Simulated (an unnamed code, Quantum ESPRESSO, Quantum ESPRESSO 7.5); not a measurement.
# Rh(100), 3 layers, 2×2 cell, Na on a bridge site: simulated STM images

What would a tunnelling microscope show on Rh(100), 3 layers, 2×2 cell, Na on a bridge site at either bias?

Main program and level: Quantum ESPRESSO 7.5; plane-wave DFT, PBEsol, GBRV ultrasoft pseudopotentials (geometry and cross-check by the unnamed code with PAW datasets; geometry under PBE).

### Step 1. Set-up

The cell holds 13 atoms: 12 Rh and 1 Na. Cell: a = 5.374 Å, b = 5.374 Å, c = 20.800 Å, α = 90.0°, β = 90.0°, γ = 90.0°. It derives from Rh. Vacuum lies along c.

### Step 2. Relaxation with the unnamed code

A relaxation in the unnamed code fixes the structure of this slab for the runs on it.

input.yaml

```yaml
crystal:
  lattice:
    - [5.374011537, 0.0, 0.0]
    - [0.0, 5.374011537, 0.0]
    - [0.0, 0.0, 20.8]
  atoms:
    - { symbol: Rh, position: [0.0, 0.0, 0.3605769231] }
    - { symbol: Rh, position: [0.0, 0.5, 0.3605769231] }
    - { symbol: Rh, position: [0.5, 0.0, 0.3605769231] }
    - { symbol: Rh, position: [0.5, 0.5, 0.3605769231] }
    - { symbol: Rh, position: [0.25, 0.25, 0.4519230769] }
    - { symbol: Rh, position: [0.25, 0.75, 0.4519230769] }
    - { symbol: Rh, position: [0.75, 0.25, 0.4519230769] }
    - { symbol: Rh, position: [0.75, 0.75, 0.4519230769] }
    - { symbol: Rh, position: [0.0, 0.0, 0.5432692308] }
    - { symbol: Rh, position: [0.0, 0.5, 0.5432692308] }
    - { symbol: Rh, position: [0.5, 0.0, 0.5432692308] }
    - { symbol: Rh, position: [0.5, 0.5, 0.5432692308] }
    - { symbol: Na, position: [0.25, 0.0, 0.6765160515] }
kpoints:
  mp_grid: { grid: [4, 4, 1] }
hamiltonian:
  xc: pbe
scf:
  occupations: { method: fermi_dirac, width: 0.05 }
  convergence: { dr2_threshold: 1.0e-08 }
relax:
  f_tol: 0.02
  constraints: [{ sites: [0, 1, 2, 3] }]
output:
  write_potential: true
  write_density: true
  volumetric_format: npy
```

Started as:

```
$ dft run input.yaml --threads 8 --pin off --max-ram 16384MiB --backend cpu --events-out ev --progress --plain --runs-dir out
```

Numbers of over 12 decimals in the logs are rounded to 6 here.

Log:

```text
Engine: dft, aarch64-unknown-linux-gnu
Pseudopotentials: kind: paw
Pseudopotential: Rh, paw, valence charge 17, recommended cutoff 420 eV (normal), Rh.paw
Pseudopotential: Na, paw, valence charge 9, recommended cutoff 420 eV (normal), Na.paw
Functional definition: PBE
  parameter kappa = 0.804
  parameter beta = 0.066725
  exchange = pbe_x(kappa = kappa, mu = beta*pi^2/3)
  correlation = pbe_c(beta = beta)
Crystal: 13 atoms, lattice volume = 600.704 Å³
Basis set: ecut = 420 eV, 11653 PW (Γ), exchange–correlation on 72×72×288 points (8 copies of the dense FFT grid, shifted against one another)
Bands: 128, of which v1, the nominal top of the filled ones, is band 107 counted from 1 (106 counted from 0)
Symmetry: 4 space group operations
Space group: Pmm2 (ITA 25), of the structure as read, at distance tolerance 8.4e-5 Å
k-points: 9 of 16
Non-local potential: Rh, projectors of the file, l = 0: 3, l = 1: 2, l = 2: 2, l = 3: 1
Non-local potential: Na, projectors of the file, l = 0: 3, l = 1: 2, l = 2: 1
PAW form: soft (Blöchl's): semilocal exchange-correlation on the pseudo side does not see the compensation charge
PAW one-centre angular grid: Rh, 590 points (default); XC on 64 Gauss nodes
PAW one-centre angular grid: Na, 110 points (default); XC on 64 Gauss nodes
Initial density: superposition of atomic densities (neutral atoms: chi_scale 0, normalization atom), corrected by the library's trained network
Initial wavefunctions: pseudopotential atomic-orbital guess
Functional: x = pbe(κ = 0.804, μ = 0.219515), c = pbe(β = 0.066725)
SCF iter   1: F=—  HF=-78314.564197 eV  |F-HF|=—  |Δ(HF+E_count)|=         —  Δρ=3.42e-2  dr2=6.74e1  ethr=1.77e-3  ⟨swp⟩=7.1  Hψ=4484  notcnv=0  defer=20
preconditioner: auto → LDOS  [metal: Δε(μ)=0.032 eV  Ē_g=5.767 eV  σ=0.050 eV  W_gap=0.16  n_scr=110 (ndim 8)  ℏωp=16.2 eV  f_vac=0.615  D(μ)=17.78/eV (n_scr^D=110)  β→1.0]
SCF iter   2: F=—  HF=-78313.973817 eV  |F-HF|=—  |Δ(HF+E_count)|=   5.90e-1  Δρ=3.36e-2  dr2=3.41e1  ethr=1.77e-3  ⟨swp⟩=3.0  Hψ=1803  notcnv=0  defer=45
SCF iter   3: F=—  HF=-78313.492657 eV  |F-HF|=—  |Δ(HF+E_count)|=   4.81e-1  Δρ=1.57e-2  dr2=5.52e0  ethr=1.77e-3  ⟨swp⟩=2.0  Hψ=1192  notcnv=0  defer=45
SCF iter   4: F=—  HF=-78313.550438 eV  |F-HF|=—  |Δ(HF+E_count)|=   5.78e-2  Δρ=4.49e-3  dr2=5.17e-1  ethr=1.77e-3  ⟨swp⟩=2.3  Hψ=1384  notcnv=0  defer=44
SCF iter   5: F=—  HF=-78313.552852 eV  |F-HF|=—  |Δ(HF+E_count)|=   2.41e-3  Δρ=1.74e-3  dr2=9.46e-2  ethr=2.43e-4  ⟨swp⟩=2.1  Hψ=1271  notcnv=0  defer=41
SCF iter   6: F=—  HF=-78313.556037 eV  |F-HF|=—  |Δ(HF+E_count)|=   3.18e-3  Δρ=4.42e-4  dr2=1.17e-3  ethr=4.44e-5  ⟨swp⟩=2.2  Hψ=1312  notcnv=0  defer=42
SCF iter   7: F=—  HF=-78313.556360 eV  |F-HF|=—  |Δ(HF+E_count)|=   3.23e-4  Δρ=2.32e-4  dr2=2.84e-4  ethr=5.51e-7  ⟨swp⟩=2.4  Hψ=1800  notcnv=0  defer=42
SCF iter   8: F=—  HF=-78313.556411 eV  |F-HF|=—  |Δ(HF+E_count)|=   5.13e-5  Δρ=8.19e-5  dr2=5.81e-5  ethr=1.33e-7  ⟨swp⟩=2.4  Hψ=1965  notcnv=0  defer=42
SCF iter   9: F=—  HF=-78313.555800 eV  |F-HF|=—  |Δ(HF+E_count)|=   6.11e-4  Δρ=2.04e-5  dr2=3.49e-6  ethr=2.73e-8  ⟨swp⟩=2.1  Hψ=1594  notcnv=0  defer=42
SCF iter  10: F=—  HF=-78313.556506 eV  |F-HF|=—  |Δ(HF+E_count)|=   7.06e-4  Δρ=1.35e-5  dr2=1.85e-6  ethr=1.64e-9  ⟨swp⟩=2.1  Hψ=1703  notcnv=0  defer=42
SCF iter  11: F=—  HF=-78313.556506 eV  |F-HF|=—  |Δ(HF+E_count)|=   4.04e-7  Δρ=3.37e-6  dr2=1.83e-7  ethr=8.71e-10  ⟨swp⟩=2.0  Hψ=1613  notcnv=0  defer=42
SCF iter  12: F=—  HF=-78313.556506 eV  |F-HF|=—  |Δ(HF+E_count)|=   1.73e-7  Δρ=1.28e-6  dr2=1.26e-8  ethr=8.59e-11  ⟨swp⟩=2.1  Hψ=1659  notcnv=0  defer=42
SCF iter  13: F=-78313.556506 eV  HF=-78313.556506 eV  |F-HF|=7.42e-10  |Δ(HF+E_count)|=   1.84e-8  Δρ=5.82e-7  dr2=3.56e-9  ethr=4.69e-12  ⟨swp⟩=9.1  Hψ=7337  notcnv=0
SCF 1 converged in 13 iterations: F = -78313.556506 eV  dr2 = 3.56e-9
  greatest PAW one-centre occupation: 1.000 electrons in one spin orbital (limit 2), on the Rh atom at site 5 (counted from 0), in its partial waves of l = 0
relax step   1: F+E_penalty+E_count = -78313.55650634 eV  Δ(F+E_penalty+E_count) = +0.000e0 eV  max|allowed force component| = 6.594e-1 eV/Å  Δτ_max = 0.0000 Å  (13 SCF iters, accepted)
Initial density: handed on by an earlier stage of this run
Initial wavefunctions: those handed on with the density
iter 1 solved again at ethr=4.51e-4 eV; its pass at ethr=3.10e-3 eV (dr2=9.61e-1 eV) is discarded
SCF iter   1: F=—  HF=-78313.705443 eV  |F-HF|=—  |Δ(HF+E_count)|=         —  Δρ=7.20e-3  dr2=8.34e-1  ethr=4.51e-4  ⟨swp⟩=1.2  Hψ=3841  notcnv=0  defer=38
preconditioner: auto → LDOS  [metal: Δε(μ)=0.005 eV  Ē_g=5.864 eV  σ=0.050 eV  W_gap=0.02  n_scr=110 (ndim 8)  ℏωp=16.2 eV  f_vac=0.617  D(μ)=21.21/eV (n_scr^D=156)  β→1.0]
SCF iter   2: F=—  HF=-78313.690822 eV  |F-HF|=—  |Δ(HF+E_count)|=   1.46e-2  Δρ=6.11e-3  dr2=2.26e-1  ethr=3.91e-4  ⟨swp⟩=3.4  Hψ=1847  notcnv=0  defer=39
SCF iter   3: F=—  HF=-78313.674326 eV  |F-HF|=—  |Δ(HF+E_count)|=   1.65e-2  Δρ=1.41e-3  dr2=3.45e-2  ethr=1.06e-4  ⟨swp⟩=2.9  Hψ=1903  notcnv=0  defer=40
SCF iter   4: F=—  HF=-78313.674831 eV  |F-HF|=—  |Δ(HF+E_count)|=   5.06e-4  Δρ=3.28e-4  dr2=2.29e-3  ethr=1.62e-5  ⟨swp⟩=2.0  Hψ=1482  notcnv=0  defer=40
SCF iter   5: F=—  HF=-78313.675406 eV  |F-HF|=—  |Δ(HF+E_count)|=   5.75e-4  Δρ=1.33e-4  dr2=2.53e-4  ethr=1.07e-6  ⟨swp⟩=2.0  Hψ=1634  notcnv=0  defer=40
SCF iter   6: F=—  HF=-78313.675606 eV  |F-HF|=—  |Δ(HF+E_count)|=   1.99e-4  Δρ=6.31e-5  dr2=8.98e-5  ethr=1.19e-7  ⟨swp⟩=2.1  Hψ=1381  notcnv=0  defer=40
SCF iter   7: F=—  HF=-78313.675067 eV  |F-HF|=—  |Δ(HF+E_count)|=   5.39e-4  Δρ=1.70e-5  dr2=1.72e-6  ethr=4.22e-8  ⟨swp⟩=1.7  Hψ=1308  notcnv=0  defer=40
SCF iter   8: F=—  HF=-78313.675774 eV  |F-HF|=—  |Δ(HF+E_count)|=   7.07e-4  Δρ=5.98e-6  dr2=7.19e-7  ethr=8.09e-10  ⟨swp⟩=2.1  Hψ=1841  notcnv=0  defer=41
SCF iter   9: F=—  HF=-78313.675774 eV  |F-HF|=—  |Δ(HF+E_count)|=   4.16e-7  Δρ=2.41e-6  dr2=8.34e-8  ethr=3.37e-10  ⟨swp⟩=2.0  Hψ=1352  notcnv=0  defer=41
SCF iter  10: F=—  HF=-78313.675774 eV  |F-HF|=—  |Δ(HF+E_count)|=   5.16e-8  Δρ=1.24e-6  dr2=1.78e-8  ethr=3.92e-11  ⟨swp⟩=2.1  Hψ=1615  notcnv=0  defer=41
SCF iter  11: F=-78313.675774 eV  HF=-78313.675774 eV  |F-HF|=3.06e-10  |Δ(HF+E_count)|=   2.10e-8  Δρ=6.14e-7  dr2=4.49e-9  ethr=4.69e-12  ⟨swp⟩=9.0  Hψ=6837  notcnv=0
SCF 2 converged in 11 iterations: F = -78313.675774 eV  dr2 = 4.49e-9
  greatest PAW one-centre occupation: 1.000 electrons in one spin orbital (limit 2), on the Rh atom at site 7 (counted from 0), in its partial waves of l = 0
relax step   2: F+E_penalty+E_count = -78313.67577409 eV  Δ(F+E_penalty+E_count) = -1.193e-1 eV  max|allowed force component| = 5.156e-1 eV/Å  Δτ_max = 0.1957 Å  (11 SCF iters, accepted)
SCF iter   1: F=—  HF=-78313.736185 eV  |F-HF|=—  |Δ(HF+E_count)|=         —  Δρ=3.21e-3  dr2=3.49e-1  ethr=2.02e-3  ⟨swp⟩=4.1  Hψ=2107  notcnv=0  defer=40
preconditioner: auto → LDOS  [metal: Δε(μ)=0.005 eV  Ē_g=5.884 eV  σ=0.050 eV  W_gap=0.02  n_scr=110 (ndim 8)  ℏωp=16.2 eV  f_vac=0.620  D(μ)=21.17/eV (n_scr^D=156)  β→1.0]
SCF iter   2: F=—  HF=-78313.728394 eV  |F-HF|=—  |Δ(HF+E_count)|=   7.79e-3  Δρ=2.03e-3  dr2=2.41e-2  ethr=1.64e-4  ⟨swp⟩=3.1  Hψ=1550  notcnv=0  defer=55
SCF iter   3: F=—  HF=-78313.733222 eV  |F-HF|=—  |Δ(HF+E_count)|=   4.83e-3  Δρ=9.16e-4  dr2=1.91e-2  ethr=1.13e-5  ⟨swp⟩=2.7  Hψ=1808  notcnv=0  defer=55
SCF iter   4: F=—  HF=-78313.734347 eV  |F-HF|=—  |Δ(HF+E_count)|=   1.12e-3  Δρ=4.62e-4  dr2=5.79e-3  ethr=8.97e-6  ⟨swp⟩=2.1  Hψ=1246  notcnv=0  defer=55
SCF iter   5: F=—  HF=-78313.734335 eV  |F-HF|=—  |Δ(HF+E_count)|=   1.15e-5  Δρ=1.22e-4  dr2=2.76e-4  ethr=2.72e-6  ⟨swp⟩=1.0  Hψ=1095  notcnv=0  defer=55
SCF iter   6: F=—  HF=-78313.734437 eV  |F-HF|=—  |Δ(HF+E_count)|=   1.02e-4  Δρ=4.37e-5  dr2=2.88e-5  ethr=1.30e-7  ⟨swp⟩=2.1  Hψ=1543  notcnv=0  defer=55
SCF iter   7: F=—  HF=-78313.733885 eV  |F-HF|=—  |Δ(HF+E_count)|=   5.52e-4  Δρ=1.32e-5  dr2=2.38e-6  ethr=1.35e-8  ⟨swp⟩=2.1  Hψ=1584  notcnv=0  defer=55
SCF iter   8: F=—  HF=-78313.734566 eV  |F-HF|=—  |Δ(HF+E_count)|=   6.81e-4  Δρ=6.86e-6  dr2=5.30e-7  ethr=1.12e-9  ⟨swp⟩=2.0  Hψ=1645  notcnv=0  defer=50
SCF iter   9: F=—  HF=-78313.734567 eV  |F-HF|=—  |Δ(HF+E_count)|=   7.84e-7  Δρ=3.66e-6  dr2=1.76e-7  ethr=2.49e-10  ⟨swp⟩=2.1  Hψ=1589  notcnv=0  defer=50
SCF iter  10: F=—  HF=-78313.734567 eV  |F-HF|=—  |Δ(HF+E_count)|=   3.69e-7  Δρ=1.62e-6  dr2=3.83e-8  ethr=8.25e-11  ⟨swp⟩=2.2  Hψ=1471  notcnv=0  defer=50
SCF iter  11: F=-78313.734567 eV  HF=-78313.734567 eV  |F-HF|=1.03e-8  |Δ(HF+E_count)|=   1.40e-7  Δρ=5.19e-7  dr2=2.65e-9  ethr=4.69e-12  ⟨swp⟩=9.1  Hψ=6921  notcnv=0
SCF 3 converged in 11 iterations: F = -78313.734567 eV  dr2 = 2.65e-9
relax step   3: F+E_penalty+E_count = -78313.73456716 eV  Δ(F+E_penalty+E_count) = -5.879e-2 eV  max|allowed force component| = 4.987e-2 eV/Å  Δτ_max = 0.1949 Å  (11 SCF iters, accepted)
SCF iter   1: F=—  HF=-78313.734851 eV  |F-HF|=—  |Δ(HF+E_count)|=         —  Δρ=3.11e-4  dr2=1.74e-3  ethr=4.06e-6  ⟨swp⟩=2.4  Hψ=2071  notcnv=0  defer=47
preconditioner: auto → LDOS  [metal: Δε(μ)=0.003 eV  Ē_g=5.872 eV  σ=0.050 eV  W_gap=0.02  n_scr=110 (ndim 8)  ℏωp=16.2 eV  f_vac=0.621  D(μ)=21.27/eV (n_scr^D=156)  β→1.0]
SCF iter   2: F=—  HF=-78313.734674 eV  |F-HF|=—  |Δ(HF+E_count)|=   1.77e-4  Δρ=1.76e-4  dr2=1.95e-4  ethr=8.17e-7  ⟨swp⟩=1.9  Hψ=1468  notcnv=0  defer=47
SCF iter   3: F=—  HF=-78313.734804 eV  |F-HF|=—  |Δ(HF+E_count)|=   1.30e-4  Δρ=7.40e-5  dr2=1.06e-4  ethr=9.15e-8  ⟨swp⟩=2.0  Hψ=1722  notcnv=0  defer=47
SCF iter   4: F=—  HF=-78313.734804 eV  |F-HF|=—  |Δ(HF+E_count)|=   2.15e-7  Δρ=3.09e-5  dr2=1.70e-5  ethr=4.99e-8  ⟨swp⟩=1.1  Hψ=1106  notcnv=0  defer=47
SCF iter   5: F=—  HF=-78313.734937 eV  |F-HF|=—  |Δ(HF+E_count)|=   1.32e-4  Δρ=1.00e-5  dr2=1.93e-6  ethr=8.00e-9  ⟨swp⟩=1.6  Hψ=1262  notcnv=0  defer=47
SCF iter   6: F=—  HF=-78313.734938 eV  |F-HF|=—  |Δ(HF+E_count)|=   1.83e-6  Δρ=2.66e-6  dr2=7.46e-8  ethr=9.07e-10  ⟨swp⟩=1.9  Hψ=1389  notcnv=0  defer=47
SCF iter   7: F=-78313.734939 eV  HF=-78313.734939 eV  |F-HF|=2.67e-8  |Δ(HF+E_count)|=   1.61e-7  Δρ=9.24e-7  dr2=6.78e-9  ethr=4.69e-12  ⟨swp⟩=10.0  Hψ=7982  notcnv=0
SCF 4 converged in 7 iterations: F = -78313.734939 eV  dr2 = 6.78e-9
relax step   4: F+E_penalty+E_count = -78313.73493854 eV  Δ(F+E_penalty+E_count) = -3.714e-4 eV  max|allowed force component| = 1.473e-2 eV/Å  Δτ_max = 0.0082 Å  (7 SCF iters, accepted)
NSCF: frozen V_eff on 9 k-points
the band table was solved once a step of the walk had ended and its energy, with any forces and stress, was formed, with the checks that follow a solve (5554 applications of the Hamiltonian). They found nothing against the state; the energy, forces and stress were not computed again (output.eigenvalues in the input reference)
WARN: The output density's exchange-correlation potential varies sharply where the density is thin. Do not read a vacuum level from v_tot or v_xc, or from such a field of the output density. On a cell that repeats whose density bears no net charge and no dipole along the vacuum's axis use v_es (v_loc + v_h of the components); under efield.dipole_correction with no amplitude use v_es + v_field, which holds any externa [...]
SCF converged after 7 iterations
Free energy (F): -78313.734939 eV
Harris-Foulkes:  -78313.734939 eV  (|F-HF|=2.67e-8)
Internal energy: -78313.570404 eV  (E = F + TS)
E sigma→0 (E₀):  -78313.652671 eV
Entropy (-TS):   -0.164534 eV (-12.656 meV/atom)
Fermi energy:    3.858392 eV
--- Per-component energies (eV) ---
  E_band       = -4939.525424
  E_kinetic    = 6990.502950
  E_local      = -271220.110584  (includes V_loc(G=0)·N_el)
  E_nonlocal   = 4387.096531
  E_hartree    = 130790.950961
  E_xc         = -2689.194143
  E_vxc        = -3375.351440  (∫ρ·V_xc dr)
  E_paw        = -43312.689043  (= ΣΔE_a)
  E_vpaw       = -3303.573633  (= ΣTr[D̂ρ^β])
  E_aug_tail   = 0.010222  (compensation charges beyond the density's cutoff)
  E_ewald      = 96739.862700
  E_smearing   = -0.164534  (= −TS)
  E_closure    = -0.000000  (closes the sum)
  Σ components = -78313.734939   (vs F -78313.734939, Δ=0.00e0)
--- Forces (eV/Å), atoms counted from 1 ---
  atom   1  Rh     0.01694286     0.00000000     0.06761112
  atom   2  Rh     0.02001330     0.00000000    -0.06099473
  atom   3  Rh    -0.01694286     0.00000000     0.06761112
  atom   4  Rh    -0.02001330     0.00000000    -0.06099473
  atom   5  Rh     0.00000000    -0.00062237     0.00205000
  atom   6  Rh     0.00000000     0.00062237     0.00205000
  atom   7  Rh    -0.00000000     0.00289256    -0.01472993
  atom   8  Rh    -0.00000000    -0.00289256    -0.01472993
  atom   9  Rh    -0.01376259     0.00000000     0.00057492
  atom  10  Rh     0.00125698     0.00000000     0.00188968
  atom  11  Rh     0.01376259     0.00000000     0.00057492
  atom  12  Rh    -0.00125698     0.00000000     0.00188968
  atom  13  Na     0.00000000     0.00000000     0.00720071
  max |Σ_I F_I| component: 2.85e-6 eV/Å
--- Band table (eV; the first three rows and the last of 9) ---
  k-point 0: bands = [... 103 lower, 4.1207, 4.1480, 4.1511, 4.1568, 4.3958, 4.3989, 4.5295, 4.5406, ... 17 higher]
  k-point 1: bands = [... 103 lower, 3.7661, 3.8566, 3.9613, 4.1348, 4.3115, 4.3144, 4.3210, 4.3410, ... 17 higher]
  k-point 2: bands = [... 103 lower, 3.3428, 3.3575, 3.4033, 3.8376, 3.8873, 4.0294, 4.0503, 4.2140, ... 17 higher]
  k-point 8: bands = [... 103 lower, 2.9238, 3.0017, 3.0076, 3.0212, 3.0254, 3.5797, 3.6444, 3.6477, ... 17 higher]
--- Relaxed structure (4 steps of the walk, 4 accepted, 0 SCFs on fresh bases) ---
  F+E_penalty+E_count = -78313.73493854 eV   max|allowed force component| = 1.473e-2 eV/Å
  atoms:
    - { symbol: Rh, position: [0.0, 0.0, 0.360577] }
    - { symbol: Rh, position: [0.0, 0.500000, 0.360577] }
    - { symbol: Rh, position: [0.500000, 0.0, 0.360577] }
    - { symbol: Rh, position: [0.500000, 0.500000, 0.360577] }
    - { symbol: Rh, position: [0.250000, 0.250708, 0.450421] }
    - { symbol: Rh, position: [0.250000, 0.749292, 0.450421] }
    - { symbol: Rh, position: [0.750000, 0.251602, 0.450226] }
    - { symbol: Rh, position: [0.750000, 0.748398, 0.450226] }
    - { symbol: Rh, position: [-0.00220513, 0.0, 0.538252] }
    - { symbol: Rh, position: [0.000345428, 0.500000, 0.540844] }
    - { symbol: Rh, position: [0.502205, 0.0, 0.538252] }
    - { symbol: Rh, position: [0.499655, 0.500000, 0.540844] }
    - { symbol: Na, position: [0.250000, 0.0, 0.657341] }
```

It took 45 s on 8 threads of Arm Neoverse V1, shared host; peak memory 2.9 GiB.

The steps of the relaxation:

```
step  energy less that of the first step (eV)  largest force component (eV/Å)
   1                                   0.0000                          0.6594
   2                                  -0.1193                          0.5156
   3                                  -0.1781                          0.0499
   4                                  -0.1784                          0.0147
```

The atoms that moved most (Å):

```
atom      dx      dy      dz  length
Na13   0.000   0.000  -0.399   0.399
 Rh9  -0.012   0.000  -0.104   0.105
Rh11   0.012   0.000  -0.104   0.105
Rh12  -0.002   0.000  -0.050   0.050
Rh10   0.002   0.000  -0.050   0.050
 Rh8   0.000  -0.009  -0.035   0.036
 Rh7   0.000   0.009  -0.035   0.036
 Rh6   0.000  -0.004  -0.031   0.031
```

Final coordinates:

```cif
data_structure
_symmetry_space_group_name_H-M 'P 1'
_symmetry_Int_Tables_number 1
_cell_length_a 5.3740
_cell_length_b 5.3740
_cell_length_c 20.8000
_cell_angle_alpha 90.000
_cell_angle_beta 90.000
_cell_angle_gamma 90.000
_cell_volume 600.70
loop_
_atom_site_label
_atom_site_type_symbol
_atom_site_fract_x
_atom_site_fract_y
_atom_site_fract_z
_atom_site_occupancy
Rh1 Rh 0.00000 0.00000 0.36058 1
Rh2 Rh 0.00000 0.50000 0.36058 1
Rh3 Rh 0.50000 0.00000 0.36058 1
Rh4 Rh 0.50000 0.50000 0.36058 1
Rh5 Rh 0.25000 0.25071 0.45042 1
Rh6 Rh 0.25000 0.74929 0.45042 1
Rh7 Rh 0.75000 0.25160 0.45023 1
Rh8 Rh 0.75000 0.74840 0.45023 1
Rh9 Rh 0.99779 0.00000 0.53825 1
Rh10 Rh 0.00035 0.50000 0.54084 1
Rh11 Rh 0.50221 0.00000 0.53825 1
Rh12 Rh 0.49965 0.50000 0.54084 1
Na13 Na 0.25000 0.00000 0.65734 1
```

The relaxation lowers the energy by 14 meV an atom. Held were the atoms numbered 1, 2, 3 and 4; the forces quoted are those on the free ones.

This step gave:

```
free energy             : -78313.7349 eV
energy at zero smearing : -78313.6527 eV
smearing term TS        : 0.1645 eV
Fermi energy            : 3.858 eV
symmetry operations     : 4
```

(Continued in part 2 of 5.)

[Logs are printed without paths, hosts, clocks, repeated set-up lines and the standing remarks that a program may print on its own settings, such as how far it seeks lower states.]

[Hosts, paths, dates, database ids (printed as entryN), source tags and the programs' standing remarks are cut or masked in the printed files.]

[Maps of the electrostatic potential energy from the unnamed code leave out the sawtooth potential of an applied field or a dipole correction, so their vacuum need not be flat; planar profiles and work functions include it.]
